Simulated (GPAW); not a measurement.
**Settings that the conductance of a Sc chain with one bond drawn out by 1.4 Å needs**

How do the numerical settings move the conductance of a Sc chain with one bond drawn out by 1.4 Å?

Calculated with GPAW 26.7.0; GPAW LCAO, PAW setups; Landauer transmission from Green's functions with principal layers (ASE), zero bias.

Report form: the programs' logs are mostly left out.

**1. Starting point**

The cell holds 12 atoms: 12 Sc. Cell: a = 9.000 Å, b = 9.000 Å, c = 35.000 Å, α = 90.0°, β = 90.0°, γ = 90.0°. Regions: left lead, 6 atoms (6 Sc); right lead, 6 atoms (6 Sc). Vacuum lies along a and b. The structure is stacked along c, and the current runs across the ab planes.

**2. Base settings**

All settings start at ordinary values; they are then varied in turn, with meshes following the cell where its length changes.

The input, run.py:

```python
import json
import numpy as np
from ase import Atoms
from ase.transport.calculators import TransportCalculator
from gpaw import GPAW, FermiDirac
from gpaw.lcao.tools import get_lcao_hamiltonian
from scipy.linalg import eigh

# The junction with lead layers at both ends, along the third cell vector
device = Atoms(
    ['Sc', 'Sc', 'Sc', 'Sc', 'Sc', 'Sc', 'Sc', 'Sc', 'Sc', 'Sc', 'Sc', 'Sc'],
    positions=[
        [4.50000, 4.50000, 1.40000],
        [4.50000, 4.50000, 4.20000],
        [4.50000, 4.50000, 7.00000],
        [4.50000, 4.50000, 9.80000],
        [4.50000, 4.50000, 12.60000],
        [4.50000, 4.50000, 15.40000],
        [4.50000, 4.50000, 19.60000],
        [4.50000, 4.50000, 22.40000],
        [4.50000, 4.50000, 25.20000],
        [4.50000, 4.50000, 28.00000],
        [4.50000, 4.50000, 30.80000],
        [4.50000, 4.50000, 33.60000]],
    cell=[[9.0, 0.0, 0.0], [0.0, 9.0, 0.0], [0.0, 0.0, 35.0]],
    pbc=True)

# One principal layer of the lead: the first 4 atoms of the device
lead = Atoms(
    ['Sc', 'Sc', 'Sc', 'Sc'],
    positions=[
        [4.50000, 4.50000, 1.40000],
        [4.50000, 4.50000, 4.20000],
        [4.50000, 4.50000, 7.00000],
        [4.50000, 4.50000, 9.80000]],
    cell=[[9.0, 0.0, 0.0], [0.0, 9.0, 0.0], [0.0, 0.0, 11.2]],
    pbc=True)

settings = dict(mode='lcao', basis='dzp', xc='LDA', h=0.2,
                occupations=FermiDirac(0.1), maxiter=250,
                mixer=dict(beta=0.1, nmaxold=8, weight=100.0),
                convergence=dict(density=0.0001))
energies = np.arange(-3, 3 + 1e-9, 0.075)
eta = 0.0001
n1, n2 = 1, 1
# k and -k transmit alike, so half of the mesh across the current serves
mesh = [(i, j) for i in range(n1) for j in range(n2) if (i, j) <= (-i % n1, -j % n2)]
weights = np.array([1 if (i, j) == (-i % n1, -j % n2) else 2 for i, j in mesh]) / (n1 * n2)


def ground_state(atoms, size, txt):
    atoms.calc = GPAW(kpts={'size': size, 'gamma': True}, symmetry={'tolerance': 1e-3}, txt=txt, **settings)
    atoms.get_potential_energy()
    return atoms.calc.get_fermi_level()


def blocks(atoms, fermi, points, nz, cells):
    """H - E_F S and S between cell 0 and the cells above it, at each point across the current."""
    kz = np.arange(nz) / nz
    calc = atoms.calc.fixed_density(kpts=[(*k, z) for k in points for z in kz], symmetry='off', txt=None)
    H, S = get_lcao_hamiltonian(calc)
    H = (H - fermi * S).reshape(len(H), len(points), nz, *S.shape[1:])
    S = S.reshape(H.shape[1:])
    phases = [np.exp(-2j * np.pi * kz * R) / nz for R in cells]
    return [(np.einsum('skzij,z->ksij', H, p), np.einsum('kzij,z->kij', S, p)) for p in phases]


def pair(a, b):
    return np.block([[a, b], [b.T.conj(), a]])


def count_channels(h, s, cells, nk=240):
    """Half the number of times that the lead's bands cross each energy, unfolded to its shortest repeat."""
    b = len(h) // cells
    bands = []
    for k in (np.arange(nk + 1) + 0.5) / nk:
        hk, sk = h[:b, :b].copy(), s[:b, :b].copy()
        for R in range(1, cells):
            phase, block = np.exp(2j * np.pi * k * R), slice(R * b, (R + 1) * b)
            hk += h[:b, block] * phase + (h[:b, block] * phase).T.conj()
            sk += s[:b, block] * phase + (s[:b, block] * phase).T.conj()
        bands.append(eigh(hk, sk, eigvals_only=True))
    below = np.array(bands)[:, :, None] < energies
    return (below[1:] != below[:-1]).sum((0, 1)) / 2


fermi_lead = ground_state(lead, (1, 1, 10), 'lead.txt')
fermi_device = ground_state(device, (1, 1, 3), 'device.txt')
T, channels, eigen, tail, misfit, shifts = [], [], [], 0.0, 0.0, []
for first in range(0, len(mesh), 771):
    points = [(i / n1, j / n2) for i, j in mesh[first:first + 771]]
    (H0k, S0k), (H1k, S1k), (H2k, _) = blocks(lead, fermi_lead, points, 5, range(3))
    [(Hk, Sk)] = blocks(device, fermi_device, points, 2, [0])
    tail = max(tail, abs(H2k).max())
    for H0, S0, H1, S1, H, S in zip(H0k, S0k, H1k, S1k, Hk, Sk):
        n = len(S0)
        # Shift the lead onto the potential of the device's first layer
        shift = ((H[:, 0, 0] - H0[:, 0, 0]) / S0[0, 0]).real.mean()
        shifts.append(shift)
        misfit = max(misfit, abs(H[:, :n, :n] - H0 - shift * S0).max())
        Tk, Ck, Ek = [], [], []
        for s in range(len(H)):
            t = s % len(H0)  # a lead without moments serves both spins
            h1, s1 = pair(H0[t] + shift * S0, H1[t] + shift * S1), pair(S0, S1)
            leads = dict(h1=h1, s1=s1, energies=energies, eta=eta, eta1=eta, eta2=eta)
            calc = TransportCalculator(h=H[s], s=S, eigenchannels=0, **leads)
            Tk.append(calc.get_transmission())
            Ck.append(count_channels(h1, s1, 8))
        T.append(Tk)
        channels.append(Ck)
        eigen.append(Ek)
T, channels = np.array(T), np.array(channels)
mean, open_channels = np.einsum('kse,k->se', T, weights), np.einsum('kse,k->se', channels, weights)

print(f'basis functions: device {len(S)}, principal layer {n}')
print(f'Fermi level: lead {fermi_lead:.4f} eV, device {fermi_device:.4f} eV; lead shifted by {np.mean(shifts):.4f} eV')
print(f'largest coupling past the next layer {tail:.2e} eV, largest misfit of the first layer {misfit:.3f} eV')
print('  E-E_F (eV)   ' + 'T (one spin)  channels')
for e, t, c in zip(energies, mean.T, open_channels.T):
    print(f'{e:10.3f}  ', *[f'{x:11.4e}' for x in t], *[f'{x:9.4f}' for x in c])

kT = 8.617333e-5 * 500
fine = np.linspace(energies[0], energies[-1], 4001)
both = np.exp(np.interp(fine, energies, np.log(np.maximum(mean.sum(0) * 2 / len(mean), 1e-30))))
fermi = lambda mu: 1 / (1 + np.exp(np.clip((fine - mu) / kT, -200, 200)))
slope = fermi(0) * (1 - fermi(0)) / kT
G = np.trapezoid(both * slope, fine) / 2
seebeck = -np.trapezoid(both * slope * fine, fine) / (2 * G * 500) * 1e6
print(f'conductance at 500 K: {G:.5g} G0 a cell; thermopower {seebeck:.4g} uV/K')
bias = [0.1, 0.2, 0.5, 1.0, 1.5, 2.0]
current = [38.74 * np.trapezoid(both * (fermi(V / 2) - fermi(-V / 2)), fine) for V in bias]
for V, I in zip(bias, current):
    print(f'current from the zero-bias T(E) at {V} V: {I:.5g} uA')
zero = abs(energies).argmin()
json.dump(dict(energies=energies.tolist(), T=mean.tolist(), channels=open_channels.tolist(), G=G, seebeck=seebeck,
               bias=bias, current=current, tail=tail, misfit=misfit, shift=np.mean(shifts), n_device=len(S), n_lead=n,
               fermi=[fermi_lead, fermi_device], energy=device.get_potential_energy(),
               moments=device.get_magnetic_moments().tolist(), mesh=mesh, weights=weights.tolist(),
               T_k=T[:, :, zero].tolist(), eigen=np.array(eigen[0]).tolist()), open('result.json', 'w'))
```

Run with:

```console
$ OMP_NUM_THREADS=1 OPENBLAS_NUM_THREADS=2 python run.py
```

The job ended after 4.5 min (2 threads of Intel Xeon Platinum 8259CL at 2.50GHz (Skylake/Cascade Lake), shared host; peak memory 1.3 GiB).

Numbers from this step:

```yaml
conductance: 1.122 G₀
largest_coupling_past_the_next_principal_layer: 2.21e-8 eV
largest_misfit_of_the_first_principal_layer: 0.02117 eV
shift_that_aligns_the_lead: 0.001422 eV
basis_functions_of_the_junction: 348
basis_functions_of_a_principal_layer: 116
transmission_at_the_fermi_level_one_spin: 1.146
```

One spin. The transmission, zone mean by energy, zero at the Fermi level:

energy (eV), transmission, zone mean and a bar:
```
    -3.00       0.00 
    -2.85       0.00 
    -2.70       0.00 
    -2.55       0.01 
    -2.33       0.17 ###
    -2.17       0.31 #####
    -2.02       0.45 ########
    -1.88       0.58 ##########
    -1.73       0.66 ###########
    -1.57       0.72 ############
    -1.35       0.77 #############
    -1.20       0.79 ##############
    -1.05       0.80 ##############
    -0.90       0.81 ##############
    -0.75       0.82 ##############
    -0.60       0.83 ##############
    -0.38       0.85 ###############
    -0.23       0.88 ###############
    -0.07       1.01 #################
     0.00       1.15 ####################
     0.07       1.22 #####################
     0.15       1.24 #####################
     0.23       1.21 #####################
     0.38       1.16 ####################
     0.60       1.10 ###################
     0.75       1.04 ##################
     0.90       1.03 ##################
     1.05       1.02 #################
     1.20       1.01 #################
     1.35       1.01 #################
     1.57       0.95 ################
     1.73       0.89 ###############
     1.80       0.99 #################
     1.88       0.89 ###############
     2.02       0.25 ####
     2.17       0.02 
     2.33       0.00 
     2.55       0.00 
     2.70       0.00 
     2.85       0.00 
     3.00       1.75 ##############################
```

Not self-consistent under bias; the bias window is split evenly. Current through one cell, from the zero-bias transmission against bias:

```tsv
bias (V)	current through one cell, from the zero-bias transmission (μA)
0.100	8.68
0.200	17.3
0.500	42.3
1.000	81.6
1.500	119
2.000	155
```

Couplings past the next layer reach 2.2e-8 eV, small enough to drop; the matrix elements of the cell's first layer differ from the bulk lead's by up to 0.021 eV. That layer keeps its own values in the calculation, and only beyond it is the lead taken as perfect. The Fermi levels of lead and junction count from different zeros of potential, one for each periodic cell; with both set to zero, the small remaining shift is what aligns them. By hand: G = 1.122 × 77.48 μS = 86.9 μS, a resistance of 11.5 kΩ; at 0.1 V a linear junction would pass 8.69 μA, and the integral over the bias window gives 8.68 μA.

**3. Lead periods between scatterer and principal layer, 8 atoms: buffer = 0**

Lead periods next to the scatterer let its potential die away before the semi-infinite lead is joined.

System of this step: Sc chain with one bond drawn out by 1.4 Å. The cell holds 8 atoms: 8 Sc. Its edges and angles: a = 9.000 Å, b = 9.000 Å, c = 23.800 Å, α = 90.0°, β = 90.0°, γ = 90.0°. Regions: left lead, 4 atoms (4 Sc); right lead, 4 atoms (4 Sc). Vacuum lies along a and b. The structure is stacked along c, and the current runs across the ab planes.

Edit run.py of step 2 so:

```diff
@@ -10,3 +10,3 @@
 device = Atoms(
-    ['Sc', 'Sc', 'Sc', 'Sc', 'Sc', 'Sc', 'Sc', 'Sc', 'Sc', 'Sc', 'Sc', 'Sc'],
+    ['Sc', 'Sc', 'Sc', 'Sc', 'Sc', 'Sc', 'Sc', 'Sc'],
     positions=[
@@ -16,11 +16,7 @@
         [4.50000, 4.50000, 9.80000],
-        [4.50000, 4.50000, 12.60000],
-        [4.50000, 4.50000, 15.40000],
+        [4.50000, 4.50000, 14.00000],
+        [4.50000, 4.50000, 16.80000],
         [4.50000, 4.50000, 19.60000],
-        [4.50000, 4.50000, 22.40000],
-        [4.50000, 4.50000, 25.20000],
-        [4.50000, 4.50000, 28.00000],
-        [4.50000, 4.50000, 30.80000],
-        [4.50000, 4.50000, 33.60000]],
-    cell=[[9.0, 0.0, 0.0], [0.0, 9.0, 0.0], [0.0, 0.0, 35.0]],
+        [4.50000, 4.50000, 22.40000]],
+    cell=[[9.0, 0.0, 0.0], [0.0, 9.0, 0.0], [0.0, 0.0, 23.8]],
     pbc=True)
```

The job ended after 2.2 min (2 threads; peak memory 0.97 GiB).

This step gave:

```yaml
conductance: 1.121 G₀
largest_misfit_of_the_first_principal_layer: 2.934 eV
shift_that_aligns_the_lead: 0.005617 eV
basis_functions_of_the_junction: 232
transmission_at_the_fermi_level_one_spin: 1.150
```

One spin. Transmission, zone mean against energy, zero at the Fermi level:

energy (eV), transmission, zone mean and a bar:
```
    -3.00       0.00 
    -2.77       0.00 
    -2.55       0.00 
    -2.40       0.11 ##
    -2.17       0.30 #####
    -1.95       0.50 #########
    -1.73       0.65 ###########
    -1.57       0.72 ############
    -1.35       0.77 #############
    -1.12       0.80 ##############
    -0.90       0.81 ##############
    -0.75       0.82 ##############
    -0.53       0.84 ##############
    -0.30       0.88 ###############
    -0.07       1.01 #################
     0.00       1.15 ####################
     0.07       1.21 #####################
     0.15       1.22 #####################
     0.30       1.19 ####################
     0.53       1.12 ###################
     0.75       1.04 ##################
     0.90       1.03 ##################
     1.12       1.02 #################
     1.35       1.01 #################
     1.57       0.95 ################
     1.73       0.88 ###############
     1.80       0.99 #################
     1.95       0.56 ##########
     2.17       0.02 
     2.40       0.00 
     2.55       0.00 
     2.77       0.00 
     3.00       1.75 ##############################
```

Not self-consistent under bias; the bias window is split evenly. Table of current through one cell, from the zero-bias transmission by bias:

```tsv
bias (V)	current through one cell, from the zero-bias transmission (μA)
0.100	8.67
0.200	17.2
0.500	42.2
1.000	81.4
1.500	119
2.000	154
```

The conductance equals that of the base run to 0.2 %. Couplings past the next layer reach 2.2e-8 eV, small enough to drop; the matrix elements of the cell's first layer differ from the bulk lead's by up to 2.9 eV. That layer keeps its own values in the calculation, and only beyond it is the lead taken as perfect.

**4. Lead periods between scatterer and principal layer, 10 atoms: buffer = 1**

System of this step: Sc chain with one bond drawn out by 1.4 Å. The cell holds 10 atoms: 10 Sc. Cell: a = 9.000 Å, b = 9.000 Å, c = 29.400 Å, α = 90.0°, β = 90.0°, γ = 90.0°. Regions: left lead, 5 atoms (5 Sc); right lead, 5 atoms (5 Sc). Vacuum lies along a and b. The structure is stacked along c, and the current runs across the ab planes.

Edit run.py of step 3 so:

```diff
@@ -10,3 +10,3 @@
 device = Atoms(
-    ['Sc', 'Sc', 'Sc', 'Sc', 'Sc', 'Sc', 'Sc', 'Sc'],
+    ['Sc', 'Sc', 'Sc', 'Sc', 'Sc', 'Sc', 'Sc', 'Sc', 'Sc', 'Sc'],
     positions=[
@@ -16,7 +16,9 @@
         [4.50000, 4.50000, 9.80000],
-        [4.50000, 4.50000, 14.00000],
+        [4.50000, 4.50000, 12.60000],
         [4.50000, 4.50000, 16.80000],
         [4.50000, 4.50000, 19.60000],
-        [4.50000, 4.50000, 22.40000]],
-    cell=[[9.0, 0.0, 0.0], [0.0, 9.0, 0.0], [0.0, 0.0, 23.8]],
+        [4.50000, 4.50000, 22.40000],
+        [4.50000, 4.50000, 25.20000],
+        [4.50000, 4.50000, 28.00000]],
+    cell=[[9.0, 0.0, 0.0], [0.0, 9.0, 0.0], [0.0, 0.0, 29.4]],
     pbc=True)
```

The job ended after 2.8 min (2 threads; peak memory 1.1 GiB).

Numbers from this step:

| Quantity | Value |
| --- | --- |
| conductance | 1.127 G₀ |
| largest misfit of the first principal layer | 0.1018 eV |
| shift that aligns the lead | -0.006973 eV |
| basis functions of the junction | 290 |
| transmission at the Fermi level (one spin) | 1.157 |

One spin. Transmission, zone mean against energy, zero at the Fermi level:

energy (eV), transmission, zone mean and a bar:
```
  -3.0000       0.00 
  -2.7750       0.00 
  -2.4750       0.05 #
  -2.2500       0.24 ####
  -2.0250       0.45 ########
  -1.7250       0.66 ###########
  -1.5000       0.74 #############
  -1.2750       0.78 #############
  -0.9750       0.81 ##############
  -0.7500       0.82 ##############
  -0.5250       0.84 ##############
  -0.2250       0.88 ###############
   0.0000       1.16 ####################
   0.0750       1.23 #####################
   0.2250       1.21 #####################
   0.5250       1.13 ###################
   0.7500       1.04 ##################
   0.9750       1.03 ##################
   1.2750       1.01 #################
   1.5000       1.01 #################
   1.7250       0.89 ###############
   1.8000       1.00 #################
   2.0250       0.26 ####
   2.2500       0.00 
   2.4750       0.00 
   2.7750       0.00 
   3.0000       1.74 ##############################
```

Not self-consistent under bias; the bias window is split evenly. Current through one cell, from the zero-bias transmission against bias:

```tsv
bias (V)	current through one cell, from the zero-bias transmission (μA)
0.100	8.71
0.200	17.3
0.500	42.3
1.000	81.5
1.500	119
2.000	155
```

The conductance, 1.13 G₀, lies 0.4 % above that of the base run. Couplings past the next layer reach 2.2e-8 eV, small enough to drop; the matrix elements of the cell's first layer differ from the bulk lead's by up to 0.10 eV. That layer keeps its own values in the calculation, and only beyond it is the lead taken as perfect.

**5. Lead periods between scatterer and principal layer, 16 atoms: buffer = 4**

System of this step: Sc chain with one bond drawn out by 1.4 Å. The cell holds 16 atoms: 16 Sc. Its edges and angles: a = 9.000 Å, b = 9.000 Å, c = 46.200 Å, α = 90.0°, β = 90.0°, γ = 90.0°. Regions: left lead, 8 atoms (8 Sc); right lead, 8 atoms (8 Sc). Vacuum lies along a and b. The structure is stacked along c, and the current runs across the ab planes.

Edit run.py of step 4 so:

```diff
@@ -10,3 +10,3 @@
 device = Atoms(
-    ['Sc', 'Sc', 'Sc', 'Sc', 'Sc', 'Sc', 'Sc', 'Sc', 'Sc', 'Sc'],
+    ['Sc', 'Sc', 'Sc', 'Sc', 'Sc', 'Sc', 'Sc', 'Sc', 'Sc', 'Sc', 'Sc', 'Sc', 'Sc', 'Sc', 'Sc', 'Sc'],
     positions=[
@@ -17,8 +17,14 @@
         [4.50000, 4.50000, 12.60000],
-        [4.50000, 4.50000, 16.80000],
-        [4.50000, 4.50000, 19.60000],
-        [4.50000, 4.50000, 22.40000],
+        [4.50000, 4.50000, 15.40000],
+        [4.50000, 4.50000, 18.20000],
+        [4.50000, 4.50000, 21.00000],
         [4.50000, 4.50000, 25.20000],
-        [4.50000, 4.50000, 28.00000]],
-    cell=[[9.0, 0.0, 0.0], [0.0, 9.0, 0.0], [0.0, 0.0, 29.4]],
+        [4.50000, 4.50000, 28.00000],
+        [4.50000, 4.50000, 30.80000],
+        [4.50000, 4.50000, 33.60000],
+        [4.50000, 4.50000, 36.40000],
+        [4.50000, 4.50000, 39.20000],
+        [4.50000, 4.50000, 42.00000],
+        [4.50000, 4.50000, 44.80000]],
+    cell=[[9.0, 0.0, 0.0], [0.0, 9.0, 0.0], [0.0, 0.0, 46.2]],
     pbc=True)
@@ -85,3 +91,3 @@
 fermi_lead = ground_state(lead, (1, 1, 10), 'lead.txt')
-fermi_device = ground_state(device, (1, 1, 3), 'device.txt')
+fermi_device = ground_state(device, (1, 1, 2), 'device.txt')
 T, channels, eigen, tail, misfit, shifts = [], [], [], 0.0, 0.0, []
```

Elapsed: 8 min, on 2 threads; peak memory 1.6 GiB.

The conductance equals that of the base run to 0.2 %. Couplings past the next layer reach 2.2e-8 eV, small enough to drop; the matrix elements of the cell's first layer differ from the bulk lead's by up to 0.0060 eV. That layer keeps its own values in the calculation, and only beyond it is the lead taken as perfect.

**6. Lead periods between scatterer and principal layer, 20 atoms: buffer = 6**

System of this step: Sc chain with one bond drawn out by 1.4 Å. The cell holds 20 atoms: 20 Sc. Cell: a = 9.000 Å, b = 9.000 Å, c = 57.400 Å, α = 90.0°, β = 90.0°, γ = 90.0°. Regions: left lead, 10 atoms (10 Sc); right lead, 10 atoms (10 Sc). Vacuum lies along a and b. The structure is stacked along c, and the current runs across the ab planes.

Edit run.py of step 5 so:

```diff
@@ -10,3 +10,3 @@
 device = Atoms(
-    ['Sc', 'Sc', 'Sc', 'Sc', 'Sc', 'Sc', 'Sc', 'Sc', 'Sc', 'Sc', 'Sc', 'Sc', 'Sc', 'Sc', 'Sc', 'Sc'],
+    ['Sc', 'Sc', 'Sc', 'Sc', 'Sc', 'Sc', 'Sc', 'Sc', 'Sc', 'Sc', 'Sc', 'Sc', 'Sc', 'Sc', 'Sc', 'Sc', 'Sc', 'Sc', 'Sc', 'Sc'],
     positions=[
@@ -20,4 +20,4 @@
         [4.50000, 4.50000, 21.00000],
-        [4.50000, 4.50000, 25.20000],
-        [4.50000, 4.50000, 28.00000],
+        [4.50000, 4.50000, 23.80000],
+        [4.50000, 4.50000, 26.60000],
         [4.50000, 4.50000, 30.80000],
@@ -27,4 +27,8 @@
         [4.50000, 4.50000, 42.00000],
-        [4.50000, 4.50000, 44.80000]],
-    cell=[[9.0, 0.0, 0.0], [0.0, 9.0, 0.0], [0.0, 0.0, 46.2]],
+        [4.50000, 4.50000, 44.80000],
+        [4.50000, 4.50000, 47.60000],
+        [4.50000, 4.50000, 50.40000],
+        [4.50000, 4.50000, 53.20000],
+        [4.50000, 4.50000, 56.00000]],
+    cell=[[9.0, 0.0, 0.0], [0.0, 9.0, 0.0], [0.0, 0.0, 57.4]],
     pbc=True)
```

The job ended after 14 min (2 threads; peak memory 1.9 GiB).

The conductance equals that of the base run to 0.2 %. Couplings past the next layer reach 2.2e-8 eV, small enough to drop; the matrix elements of the cell's first layer differ from the bulk lead's by up to 0.0046 eV. That layer keeps its own values in the calculation, and only beyond it is the lead taken as perfect.

**7. Convergence in the lead periods between scatterer and principal layer**

The runs and the base run on one axis.

This step: convergence of the conductance (GPAW 26.7.0).

The conductance by lead periods between scatterer and principal layer:

```tsv
lead periods between scatterer and principal layer	conductance (G₀)
0.00	1.12
1.00	1.13
2.00	1.12
4.00	1.12
6.00	1.12
```

[end of part 1 of 3]

[Logs are printed without paths, hosts, clocks, repeated set-up lines and the standing remarks that a program may print on its own settings, such as how far it seeks lower states.]

[Hosts, paths, dates, database ids (printed as entryN), source tags and the programs' standing remarks are cut or masked in the printed files.]
